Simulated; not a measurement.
## Simulated STM of Mo(111)

Wanted: filled- and empty-state images of Mo(111).

Method: plane-wave DFT, r2SCAN, built-in PAW, in the first sound run; inputs show where later runs differ.

## (1) Set-up

The cell holds 10 atoms: 10 Mo. Cell: a = 4.455 Å, b = 4.455 Å, c = 25.184 Å, α = 90.0°, β = 90.0°, γ = 120.0°. Vacuum lies along c.

As a file:

```cif
data_structure
_symmetry_space_group_name_H-M 'P 1'
_symmetry_Int_Tables_number 1
_cell_length_a 4.4548
_cell_length_b 4.4548
_cell_length_c 25.1839
_cell_angle_alpha 90.000
_cell_angle_beta 90.000
_cell_angle_gamma 120.000
_cell_volume 432.82
loop_
_atom_site_label
_atom_site_type_symbol
_atom_site_fract_x
_atom_site_fract_y
_atom_site_fract_z
_atom_site_occupancy
Mo1 Mo 0.00000 0.00000 0.33752 1
Mo2 Mo 0.66667 0.33333 0.37362 1
Mo3 Mo 0.33333 0.66667 0.40973 1
Mo4 Mo 0.00000 0.00000 0.44584 1
Mo5 Mo 0.66667 0.33333 0.48195 1
Mo6 Mo 0.33333 0.66667 0.51805 1
Mo7 Mo 0.00000 0.00000 0.55416 1
Mo8 Mo 0.66667 0.33333 0.59027 1
Mo9 Mo 0.33333 0.66667 0.62638 1
Mo10 Mo 0.00000 0.00000 0.66248 1
```

## (2) Relaxing the slab

The structure is relaxed first, because levels and dipoles at a surface follow the positions of the outer atoms.

The input, input.yaml:

```yaml
crystal:
  lattice:
    - [4.45477272, 0.0, 0.0]
    - [-2.22738636, 3.85794634, 0.0]
    - [0.0, 0.0, 25.1839400658]
  atoms:
    - { symbol: Mo, position: [0.0, 0.0, 0.3375166863] }
    - { symbol: Mo, position: [0.66666667, 0.33333333, 0.3736240894] }
    - { symbol: Mo, position: [0.33333333, 0.66666667, 0.4097314924] }
    - { symbol: Mo, position: [0.0, 0.0, 0.4458388954] }
    - { symbol: Mo, position: [0.66666667, 0.33333333, 0.4819462985] }
    - { symbol: Mo, position: [0.33333333, 0.66666667, 0.5180537015] }
    - { symbol: Mo, position: [0.0, 0.0, 0.5541611046] }
    - { symbol: Mo, position: [0.66666667, 0.33333333, 0.5902685076] }
    - { symbol: Mo, position: [0.33333333, 0.66666667, 0.6263759106] }
    - { symbol: Mo, position: [0.0, 0.0, 0.6624833137] }
kpoints:
  mp_grid: { grid: [7, 7, 1] }
hamiltonian:
  xc: r2scan
scf:
  occupations: { method: fermi_dirac, width: 0.1 }
  convergence: { dr2_threshold: 1.0e-08 }
efield:
  axis: 3
  dipole_correction: true
  ramp_position: 0.97
  ramp_width: 0.06
relax:
  f_tol: 0.015
  max_steps: 90
  constraints: [{ sites: [0, 1, 2] }]
output:
  write_potential: true
  write_density: true
  volumetric_format: npy
```

The run is started by

```console
> dft run input.yaml --threads 4 --pin off --max-ram 6144MiB --backend cpu --events-out ev --progress --plain --runs-dir out
```

Numbers of over 12 decimals in the logs are rounded to 6 here.

The program printed:

```text
Engine: dft, x86_64-unknown-linux-gnu
Pseudopotentials: kind: paw
Pseudopotential: Mo, paw, valence charge 14, recommended cutoff 500 eV (meta_gga), Mo.paw
Functional definition: r2SCAN
  parameter k0 = 0.174
  parameter k1 = 0.065
  parameter a1 = 4.9479
  exchange = r2scan_x(k0 = k0, k1 = k1, a1 = a1)
  correlation = r2scan_c
Crystal: 10 atoms, lattice volume = 432.818 Å³
Basis set: ecut = 500 eV, 10981 PW (Γ), exchange–correlation on 144×144×768 points (64 copies of the dense FFT grid, shifted against one another)
Bands: 84, of which v1, the nominal top of the filled ones, is band 70 counted from 1 (69 counted from 0)
Symmetry: 6 space group operations
k-points: 8 of 49 (time reversal used)
Non-local potential: Mo, projectors of the file, l = 0: 3, l = 1: 2, l = 2: 2, l = 3: 1
PAW form: soft (Blöchl's): semilocal exchange-correlation on the pseudo side does not see the compensation charge
PAW frozen core: Mo, regenerated for the run's functional (the file was generated under x = pbe(κ = 0.804, μ = 0.219515), c = pbe(β = 0.066725))
PAW one-centre angular grid: Mo, 590 points (default); XC on 160 Gauss nodes
Initial density: superposition of atomic densities (neutral atoms: chi_scale 0, normalization atom), corrected by the library's trained network
Initial wavefunctions: pseudopotential atomic-orbital guess
Functional: x = r2scan, c = r2scan; τ floored in thin density (d = 2e-4 eV/Å³)
SCF iter   1: F=—  HF=-49668.278225 eV  |F-HF|=—  |Δ(HF+E_count)|=         —  Δρ=8.16e-3  dr2=8.81e-1  dr2_τ=2.05e-1  ethr=1.77e-3  p=0.000 e·Å  D=2.44e-13 V/Å  ΔV_dip=-0.00 eV  dr2_dipole=1.64e-7  V_vac-E_F(+/−)=3.65/3.65 eV  ⟨swp⟩=9.5  Hψ=3313  notcnv=0
efield: sawtooth ramp at fractional position 0.9700 (set: `efield.ramp_position`, or a place that a band, a saddle search or an elastic batch's reference lends), width 0.0600; the density the first Hamiltonian is built on has a dipole p = 0.000 e·Å; the dipole correction subtracts the counter field D = 2.44e-13 V/Å, which shifts the + side's vacuum level by -0.00 eV against the − side's; the planar-averaged density in the ramp window peaks in size at 4.7e-6 e/Å³
preconditioner: auto → LDOS  [metal: Δε(μ)=0.042 eV  Ē_g=3.881 eV  σ=0.100 eV  W_gap=0.10  n_scr=96 (ndim 8)  ℏωp=13.8 eV  f_vac=0.552  D(μ)=10.00/eV (n_scr^D=70)  β→1.0]
SCF iter   2: F=—  HF=-49668.304607 eV  |F-HF|=—  |Δ(HF+E_count)|=   2.64e-2  Δρ=5.06e-3  dr2=2.10e-1  dr2_τ=4.04e-2  ethr=6.29e-4  p=-0.000 e·Å  D=-1.51e-5 V/Å  ΔV_dip=0.00 eV  dr2_dipole=1.68e-8  V_vac-E_F(+/−)=3.66/3.66 eV  ⟨swp⟩=2.5  Hψ=1080  notcnv=0
SCF iter   3: F=—  HF=-49668.291564 eV  |F-HF|=—  |Δ(HF+E_count)|=   1.30e-2  Δρ=2.16e-3  dr2=6.53e-2  dr2_τ=7.41e-3  ethr=1.50e-4  p=-0.000 e·Å  D=-8.27e-6 V/Å  ΔV_dip=0.00 eV  dr2_dipole=1.88e-8  V_vac-E_F(+/−)=3.69/3.69 eV  ⟨swp⟩=2.0  Hψ=1006  notcnv=0
SCF iter   4: F=—  HF=-49668.288665 eV  |F-HF|=—  |Δ(HF+E_count)|=   2.90e-3  Δρ=5.07e-4  dr2=4.29e-3  dr2_τ=2.56e-4  ethr=4.67e-5  p=-0.000 e·Å  D=-5.75e-6 V/Å  ΔV_dip=0.00 eV  dr2_dipole=2.78e-9  V_vac-E_F(+/−)=3.72/3.72 eV  ⟨swp⟩=2.0  Hψ=841  notcnv=0
SCF iter   5: F=—  HF=-49668.288583 eV  |F-HF|=—  |Δ(HF+E_count)|=   8.24e-5  Δρ=1.41e-4  dr2=5.32e-4  dr2_τ=1.13e-5  ethr=3.06e-6  p=-0.000 e·Å  D=-3.47e-6 V/Å  ΔV_dip=0.00 eV  dr2_dipole=7.30e-11  V_vac-E_F(+/−)=3.74/3.74 eV  ⟨swp⟩=2.0  Hψ=892  notcnv=0
SCF iter   6: F=—  HF=-49668.288602 eV  |F-HF|=—  |Δ(HF+E_count)|=   1.92e-5  Δρ=5.22e-5  dr2=3.05e-5  dr2_τ=2.73e-6  ethr=3.80e-7  p=-0.000 e·Å  D=-1.77e-6 V/Å  ΔV_dip=0.00 eV  dr2_dipole=5.11e-11  V_vac-E_F(+/−)=3.76/3.76 eV  ⟨swp⟩=2.0  Hψ=910  notcnv=0
SCF iter   7: F=—  HF=-49668.288622 eV  |F-HF|=—  |Δ(HF+E_count)|=   1.96e-5  Δρ=1.99e-5  dr2=7.39e-6  dr2_τ=2.37e-7  ethr=2.18e-8  p=-0.000 e·Å  D=-8.18e-7 V/Å  ΔV_dip=0.00 eV  dr2_dipole=6.27e-12  V_vac-E_F(+/−)=3.77/3.77 eV  ⟨swp⟩=3.5  Hψ=1355  notcnv=0
SCF iter   8: F=—  HF=-49668.288691 eV  |F-HF|=—  |Δ(HF+E_count)|=   6.94e-5  Δρ=1.15e-5  dr2=1.08e-6  dr2_τ=1.31e-7  ethr=5.28e-9  p=-0.000 e·Å  D=-1.85e-7 V/Å  ΔV_dip=0.00 eV  dr2_dipole=2.18e-13  V_vac-E_F(+/−)=3.77/3.77 eV  ⟨swp⟩=2.6  Hψ=951  notcnv=0
SCF iter   9: F=—  HF=-49668.288691 eV  |F-HF|=—  |Δ(HF+E_count)|=   2.16e-7  Δρ=4.26e-6  dr2=1.52e-7  dr2_τ=1.28e-8  ethr=7.73e-10  p=-0.000 e·Å  D=-4.57e-8 V/Å  ΔV_dip=0.00 eV  dr2_dipole=3.45e-13  V_vac-E_F(+/−)=3.78/3.78 eV  ⟨swp⟩=3.1  Hψ=1370  notcnv=0
SCF iter  10: F=—  HF=-49668.288691 eV  |F-HF|=—  |Δ(HF+E_count)|=   6.77e-8  Δρ=1.63e-6  dr2=2.55e-8  dr2_τ=4.08e-9  ethr=1.08e-10  p=-0.000 e·Å  D=-1.02e-8 V/Å  ΔV_dip=0.00 eV  dr2_dipole=9.54e-14  V_vac-E_F(+/−)=3.78/3.78 eV  ⟨swp⟩=2.9  Hψ=1208  notcnv=0
SCF iter  11: F=-49668.288691 eV  HF=-49668.288691 eV  |F-HF|=4.37e-10  |Δ(HF+E_count)|=   5.56e-9  Δρ=7.24e-7  dr2=4.70e-9  dr2_τ=4.34e-10  ethr=7.14e-12  p=-0.000 e·Å  D=-6.02e-10 V/Å  ΔV_dip=0.00 eV  dr2_dipole=5.38e-14  V_vac-E_F(+/−)=3.78/3.78 eV  ⟨swp⟩=10.0  Hψ=4563  notcnv=0
SCF 1 converged in 11 iterations: F = -49668.288691 eV  dr2 = 4.70e-9
  greatest PAW one-centre occupation: 0.997 electrons in one spin orbital (limit 2), on the Mo atom at site 9 (counted from 0), in its partial waves of l = 0
relax step   1: F+E_penalty+E_count = -49668.28869149 eV  Δ(F+E_penalty+E_count) = +0.000e0 eV  max|allowed force component| = 2.203e0 eV/Å  Δτ_max = 0.0000 Å  (11 SCF iters, accepted)
Initial density: handed on by an earlier stage of this run
Initial wavefunctions: those handed on with the density
iter 1 solved again at ethr=6.13e-4 eV; its pass at ethr=3.10e-3 eV (dr2=8.59e-1 eV) is discarded
SCF iter   1: F=—  HF=-49667.781911 eV  |F-HF|=—  |Δ(HF+E_count)|=         —  Δρ=1.14e-2  dr2=7.57e-1  dr2_τ=4.91e0  ethr=6.13e-4  p=-0.000 e·Å  D=-1.49e-7 V/Å  ΔV_dip=0.00 eV  dr2_dipole=5.77e-2  V_vac-E_F(+/−)=3.77/3.77 eV  ⟨swp⟩=1.8  Hψ=2342  notcnv=0
efield: sawtooth ramp at fractional position 0.9700 (set: `efield.ramp_position`, or a place that a band, a saddle search or an elastic batch's reference lends), width 0.0600; the density the first Hamiltonian is built on has a dipole p = -0.000 e·Å; the dipole correction subtracts the counter field D = -1.49e-7 V/Å, which shifts the + side's vacuum level by +0.00 eV against the − side's; the planar-averaged density in the ramp window peaks in size at 1.4e-6 e/Å³
preconditioner: auto → LDOS  [metal: Δε(μ)=0.007 eV  Ē_g=3.967 eV  σ=0.100 eV  W_gap=0.02  n_scr=96 (ndim 8)  ℏωp=13.8 eV  f_vac=0.557  D(μ)=9.88/eV (n_scr^D=70)  β→1.0]
[...]
SCF iter   2: F=—  HF=-49668.761472 eV  |F-HF|=—  |Δ(HF+E_count)|=   4.82e-4  Δρ=1.01e-4  dr2=8.63e-5  dr2_τ=1.15e-5  ethr=1.46e-7  p=-0.033 e·Å  D=-1.36e-2 V/Å  ΔV_dip=0.34 eV  dr2_dipole=1.54e-7  V_vac-E_F(+/−)=4.05/3.70 eV  ⟨swp⟩=2.0  Hψ=1343  notcnv=0
SCF iter   3: F=—  HF=-49668.761461 eV  |F-HF|=—  |Δ(HF+E_count)|=   1.09e-5  Δρ=4.26e-5  dr2=1.62e-5  dr2_τ=1.82e-6  ethr=6.17e-8  p=-0.032 e·Å  D=-1.35e-2 V/Å  ΔV_dip=0.34 eV  dr2_dipole=1.60e-7  V_vac-E_F(+/−)=4.04/3.70 eV  ⟨swp⟩=2.0  Hψ=929  notcnv=0
SCF iter   4: F=—  HF=-49668.761456 eV  |F-HF|=—  |Δ(HF+E_count)|=   4.65e-6  Δρ=1.37e-5  dr2=1.74e-6  dr2_τ=4.01e-7  ethr=1.16e-8  p=-0.032 e·Å  D=-1.35e-2 V/Å  ΔV_dip=0.34 eV  dr2_dipole=6.49e-15  V_vac-E_F(+/−)=4.04/3.70 eV  ⟨swp⟩=3.2  Hψ=1122  notcnv=0
SCF iter   5: F=—  HF=-49668.761529 eV  |F-HF|=—  |Δ(HF+E_count)|=   7.32e-5  Δρ=5.16e-6  dr2=2.48e-7  dr2_τ=2.36e-8  ethr=1.24e-9  p=-0.032 e·Å  D=-1.35e-2 V/Å  ΔV_dip=0.34 eV  dr2_dipole=2.26e-9  V_vac-E_F(+/−)=4.04/3.70 eV  ⟨swp⟩=2.2  Hψ=939  notcnv=0
SCF iter   6: F=—  HF=-49668.761529 eV  |F-HF|=—  |Δ(HF+E_count)|=   1.10e-8  Δρ=2.31e-6  dr2=4.82e-8  dr2_τ=5.60e-9  ethr=1.77e-10  p=-0.032 e·Å  D=-1.35e-2 V/Å  ΔV_dip=0.34 eV  dr2_dipole=1.87e-9  V_vac-E_F(+/−)=4.04/3.70 eV  ⟨swp⟩=2.0  Hψ=917  notcnv=0
SCF iter   7: F=—  HF=-49668.761529 eV  |F-HF|=—  |Δ(HF+E_count)|=   6.96e-9  Δρ=9.99e-7  dr2=1.36e-8  dr2_τ=9.92e-10  ethr=7.14e-12  p=-0.032 e·Å  D=-1.35e-2 V/Å  ΔV_dip=0.34 eV  dr2_dipole=6.04e-10  V_vac-E_F(+/−)=4.04/3.70 eV  ⟨swp⟩=10.2  Hψ=4749  notcnv=0
SCF iter   8: F=-49668.761529 eV  HF=-49668.761529 eV  |F-HF|=6.18e-10  |Δ(HF+E_count)|=   3.86e-9  Δρ=3.12e-7  dr2=1.16e-9  dr2_τ=1.62e-10  ethr=7.14e-12  p=-0.032 e·Å  D=-1.35e-2 V/Å  ΔV_dip=0.34 eV  dr2_dipole=3.69e-11  V_vac-E_F(+/−)=4.04/3.70 eV  ⟨swp⟩=9.6  Hψ=4297  notcnv=0
SCF 7 converged in 8 iterations: F = -49668.761529 eV  dr2 = 1.16e-9
relax step   7: F+E_penalty+E_count = -49668.76152922 eV  Δ(F+E_penalty+E_count) = -2.552e-5 eV  max|allowed force component| = 4.294e-3 eV/Å  Δτ_max = 0.0020 Å  (8 SCF iters, accepted)
NSCF: frozen V_eff on 8 k-points
the band table was solved once a step of the walk had ended and its energy, with any forces and stress, was formed, with the checks that follow a solve (2981 applications of the Hamiltonian). They found nothing against the state; the energy, forces and stress were not computed again (output.eigenvalues in the input reference)
iter 1 solved again at ethr=1.00e-12 eV; its pass at ethr=3.10e-3 eV (dr2=1.18e-9 eV) is discarded
SCF iter   1: F=—  HF=-49668.761529 eV  |F-HF|=—  |Δ(HF+E_count)|=         —  Δρ=3.12e-7  dr2=1.16e-9  dr2_τ=1.62e-10  ethr=1.00e-12  p=-0.032 e·Å  D=-1.35e-2 V/Å  ΔV_dip=0.34 eV  dr2_dipole=3.69e-11  V_vac-E_F(+/−)=4.04/3.70 eV  ⟨swp⟩=2.0  Hψ=3273  notcnv=0
efield: sawtooth ramp at fractional position 0.9700 (kept from the solve that this one continues, or follows in the run), width 0.0600; the density the first Hamiltonian is built on has a dipole p = -0.032 e·Å; the dipole correction subtracts the counter field D = -1.35e-2 V/Å, which shifts the + side's vacuum level by +0.34 eV against the − side's; the planar-averaged density in the ramp window peaks in size at 1.5e-6 e/Å³
preconditioner: auto → LDOS  [metal: Δε(μ)=0.040 eV  Ē_g=4.031 eV  σ=0.100 eV  W_gap=0.10  n_scr=96 (ndim 8)  ℏωp=13.8 eV  f_vac=0.561  D(μ)=8.73/eV (n_scr^D=68)  β→1.0]
SCF iter   2: F=-49668.761529 eV  HF=-49668.761529 eV  |F-HF|=8.59e-10  |Δ(HF+E_count)|=  2.18e-10  Δρ=3.37e-7  dr2=1.29e-9  dr2_τ=1.30e-10  ethr=1.00e-12  p=-0.032 e·Å  D=-1.35e-2 V/Å  ΔV_dip=0.34 eV  dr2_dipole=2.24e-11  V_vac-E_F(+/−)=4.04/3.70 eV  ⟨swp⟩=9.1  Hψ=4034  notcnv=0
SCF 8 converged in 2 iterations: F = -49668.761529 eV  dr2 = 1.29e-9
NSCF: frozen V_eff on 8 k-points
the band table was solved once a step of the walk had ended and its energy, with any forces and stress, was formed, with the checks that follow a solve (2966 applications of the Hamiltonian). They found nothing against the state; the energy, forces and stress were not computed again (output.eigenvalues in the input reference)
WARN: The output density's exchange-correlation potential varies sharply where the density is thin. Do not read a vacuum level from v_tot or v_xc, or from such a field of the output density. On a cell that repeats whose density bears no net charge and no dipole along the vacuum's axis use v_es (v_loc + v_h of the components); under efield.dipole_correction with no amplitude use v_es + v_field, which holds any externa [...]
SCF converged after 2 iterations
Free energy (F): -49668.761529 eV
Harris-Foulkes:  -49668.761529 eV  (|F-HF|=8.59e-10)
Internal energy: -49668.474640 eV  (E = F + TS)
E sigma→0 (E₀):  -49668.618085 eV
Entropy (-TS):   -0.286889 eV (-28.689 meV/atom)
Fermi energy:    5.167632 eV
Dipole field:    D = -0.013499 V/Å  (p = -0.032287 e·Å, saw-weighted, corrected)
Work function:   Φ+ = 4.0428 eV   Φ− = 3.7028 eV
Levels:          The Fermi level and band energies are counted from a zero that moves with the ramp; work functions are not
--- Per-component energies (eV) ---
  E_band       = -2873.164667
  E_kinetic    = 4392.141363
  E_local      = -188294.441969  (includes V_loc(G=0)·N_el)
  E_nonlocal   = 1432.120476
  E_hartree    = 91713.282481
  E_xc         = -1776.230577
  E_vxc        = -2551.006138  (∫ρ·V_xc dr)
  E_paw        = -32174.414745  (= ΣΔE_a)
  E_vpaw       = -1448.582232  (= ΣTr[D̂ρ^β])
  E_aug_tail   = 0.000034  (compensation charges beyond the density's cutoff)
  E_vtau       = 170.173026  (kinetic-family band-sum trace: ∫τ·v_τ [+ j·A + Jᵃ·Aᵃ] dr)
  E_efield     = 0.000218  (sawtooth field / dipole correction)
  E_vefield    = -0.137906  (∫n·V_field dr)
  E_ewald      = 75041.280115
  E_core_change = -2.212037  (= ΣΔE_core)
  E_smearing   = -0.286889  (= −TS)
  E_closure    = -0.000000  (closes the sum)
  Σ components = -49668.761529   (vs F -49668.761529, Δ=0.00e0)
--- Forces (eV/Å), atoms counted from 1 ---
  atom   1  Mo     0.00000000     0.00000000     2.04680268
  atom   2  Mo    -0.00000000     0.00000000    -0.50606554
  atom   3  Mo    -0.00000000    -0.00000000    -1.54109845
  atom   4  Mo     0.00000000    -0.00000000     0.00429907
  atom   5  Mo    -0.00000000     0.00000000    -0.00318969
  atom   6  Mo    -0.00000000     0.00000000     0.00334181
  atom   7  Mo     0.00000000    -0.00000000    -0.00363630
  atom   8  Mo    -0.00000000     0.00000000     0.00079227
  atom   9  Mo    -0.00000000     0.00000000     0.00179521
  atom  10  Mo     0.00000000    -0.00000000    -0.00304066
  max |Σ_I F_I| component: 3.99e-7 eV/Å
--- Band table (eV; the first three rows and the last of 8) ---
  k-point 0: bands = [... 66 lower, 3.8014, 3.9082, 3.9082, 4.5423, 5.3291, 6.0871, 6.5083, 6.5083, ... 10 higher]
  k-point 1: bands = [... 66 lower, 4.1092, 4.1136, 4.3958, 4.6885, 5.3415, 6.1200, 6.1550, 6.3412, ... 10 higher]
  k-point 2: bands = [... 66 lower, 4.5882, 4.6163, 4.8901, 5.1233, 5.3496, 5.4775, 5.8404, 6.0402, ... 10 higher]
  k-point 7: bands = [... 66 lower, 4.3634, 4.5309, 4.7894, 4.9332, 5.0538, 5.4711, 5.5714, 5.9266, ... 10 higher]
--- Relaxed structure (7 steps of the walk, 7 accepted, 0 SCFs on fresh bases) ---
  F+E_penalty+E_count = -49668.76152922 eV   max|allowed force component| = 4.294e-3 eV/Å
  atoms:
    - { symbol: Mo, position: [0.0, 0.0, 0.337517] }
    - { symbol: Mo, position: [0.666667, 0.333333, 0.373624] }
    - { symbol: Mo, position: [0.333333, 0.666667, 0.409731] }
    - { symbol: Mo, position: [-3.4303475048133165e-18, 0, 0.440373] }
    - { symbol: Mo, position: [0.666667, 0.333333, 0.478204] }
    - { symbol: Mo, position: [0.333333, 0.666667, 0.517180] }
    - { symbol: Mo, position: [-1.5231918538931005e-18, 0, 0.551734] }
    - { symbol: Mo, position: [0.666667, 0.333333, 0.592359] }
    - { symbol: Mo, position: [0.333333, 0.666667, 0.620993] }
    - { symbol: Mo, position: [-8.326589292583756e-18, 0, 0.649217] }
```

Wall time 90 s (4 threads of Intel Xeon Platinum 8488C (Sapphire Rapids), shared host); peak memory 2 GiB; 5.6 min of CPU time.

Relaxation path:

| step | energy less that of the first step (eV) | largest force component (eV/Å) |
| --- | --- | --- |
| 1 | 0.0000 | 2.2029 |
| 2 | -0.3823 | 0.6076 |
| 3 | -0.4541 | 0.2517 |
| 4 | -0.4719 | 0.0721 |
| 5 | -0.4727 | 0.0352 |
| 6 | -0.4728 | 0.0158 |
| 7 | -0.4728 | 0.0043 |

The run keeps the 6 symmetry operations that it works with, so distortions that break them were not tested.

The atoms that moved most (Å):

| atom | dx | dy | dz | length |
| --- | --- | --- | --- | --- |
| Mo10 | 0.000 | 0.000 | -0.334 | 0.334 |
| Mo4 | 0.000 | 0.000 | -0.138 | 0.138 |
| Mo9 | 0.000 | 0.000 | -0.136 | 0.136 |
| Mo5 | 0.000 | 0.000 | -0.094 | 0.094 |
| Mo7 | 0.000 | 0.000 | -0.061 | 0.061 |
| Mo8 | 0.000 | 0.000 | 0.053 | 0.053 |
| Mo6 | 0.000 | 0.000 | -0.022 | 0.022 |

This step gave:

```yaml
energy_at_zero_smearing: -49668.6181 eV
work_function_upper_face: 4.043 eV
work_function_lower_face: 3.703 eV
dipole_along_the_normal: -0.03229 e·Å
step_between_the_vacuum_levels: 0.3399 eV
```

The relaxation took 7 steps and lowered the energy by 0.47 eV; the largest force on the free atoms ends at 0.0043 eV/Å.

The work function of the upper face is 4.04 eV.

(Part 1 of 3 ends here.)

[Logs are printed without paths, hosts, clocks, repeated set-up lines and the standing remarks that a program may print on its own settings, such as how far it seeks lower states.]

[Hosts, paths, dates, database ids (printed as entryN), source tags and the programs' standing remarks are cut or masked in the printed files.]
